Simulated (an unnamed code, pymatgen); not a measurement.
# What does InH2O2 look like in a diffractometer?

```cif
data_sample
_cell_length_a 3.74481
_cell_length_b 3.74481
_cell_length_c 5.13907
_cell_angle_alpha 90.0000
_cell_angle_beta 90.0000
_cell_angle_gamma 120.0000
_space_group_name_H-M_alt 'P-3m1'
_space_group_IT_number 164
loop_
_space_group_symop_operation_xyz
  'x,y,z'
  '-x,-y,-z'
  '-y,x-y,z'
  'y,-x+y,-z'
  '-x+y,-x,z'
  'x-y,x,-z'
  'y,x,-z'
  '-y,-x,z'
  'x-y,-y,-z'
  '-x+y,y,z'
  '-x,-x+y,-z'
  'x,x-y,z'
loop_
_atom_site_label
_atom_site_type_symbol
_atom_site_fract_x
_atom_site_fract_y
_atom_site_fract_z
_atom_site_occupancy
  In1 In 0.000000 0.000000 0.000000 1
  O1 O 0.666667 0.333333 0.78819 1
  H1 H 0.666667 0.333333 0.59709 1
```

A made-up structure: cell and coordinates come from a PBE relaxation of a made-up starting structure.

Predict the lines for Cu Kα (mean) X-rays, λ = 1.54184 Å, 10° to 90° (lines of intensity 2 or more), with isotropic B of 0.53 Å² (In), 0.68 Å² (O) and 0.96 Å² (H).

```
2θ (°)   d (Å)      I  hkl
17.255  5.1391   88.2  001
27.503  3.2431   54.1  100
32.650  2.7426  100.0  011
34.918  2.5695    7.8  002
45.012  2.0140   47.7  102
48.627  1.8724   24.2  110
51.979  1.7593   26.5  111
53.492  1.7130    2.6  003
56.774  1.6216    7.0  200
59.805  1.5464   15.2  201
61.189  1.5147   16.5  103
61.254  1.5133    9.1  112
68.413  1.3713   11.7  202
75.173  1.2639    5.5  113
77.942  1.2258    5.2  210
80.394  1.1945    5.5  104
80.566  1.1923   11.7  121
81.785  1.1776    6.5  203
88.345  1.1063   11.0  212
```

The strongest lines are 011 at 32.65°, 001 at 17.25° and 100 at 27.50°. Calculated with pymatgen: kinematic powder X-ray diffraction, neutral independent atoms without anomalous dispersion, Lorentz-polarisation factor of an unpolarised beam without monochromator. In this Laue class inequivalent planes fall at the same angle; a line is named by one strong member, which may differ between radiations.

Q: Which lines appear with neutrons of λ = 2.52 Å (absorption by In left out) between 5° and 120°, and how strong are they (lines of intensity 1 or more; isotropic B of 0.94 Å² (In), 1.48 Å² (O) and 2.62 Å² (H))?

```csv
2θ (°),d (Å),I,hkl
28.385,5.1391,78.0,001
45.725,3.2431,2.1,100
54.698,2.7426,31.2,101
58.729,2.5695,8.9,002
77.455,2.0140,100.0,012
84.587,1.8724,16.3,110
91.484,1.7593,58.8,111
94.706,1.7130,1.6,003
109.135,1.5464,13.5,201
112.578,1.5147,80.0,103
112.742,1.5133,21.6,112
```

The strongest lines are 012 at 77.45°, 103 at 112.58° and 001 at 28.39°. Calculated with pymatgen: kinematic powder neutron diffraction, constant wavelength, bound coherent scattering lengths of natural elements, Lorentz factor 1/(sin² θ cos θ), nuclear scattering alone. In this Laue class inequivalent planes fall at the same angle; a line is named by one strong member, which may differ between radiations.

Scattering powers: In Z = 49, b = 4.065 fm, O Z = 8, b = 5.803 fm and H Z = 1, b = -3.739 fm. H scatters neutrons with a negative length.

Natural In absorbs thermal neutrons strongly, which the calculation leaves out; a real measurement needs a thin or isotope-enriched sample.

Natural hydrogen adds a large incoherent background, which is why such samples are usually deuterated.

Run times and hardware (InH2O2), all on 4 threads of Arm Neoverse V2, shared host:

| program | run | level | atoms | k-mesh | cutoff | wall time |
| --- | --- | --- | --- | --- | --- | --- |
| pymatgen | X-ray powder pattern | – | – | – | – | 1.2 s |
| pymatgen | neutron powder pattern | – | – | – | – | 1.2 s |
| unnamed code | cell relaxation | PBE | 5 | 9×9×6 | 420 eV | 8.9 s |

[Logs are printed without paths, hosts, clocks, repeated set-up lines and the standing remarks that a program may print on its own settings, such as how far it seeks lower states.]

[A formula made up here can match a known compound.]
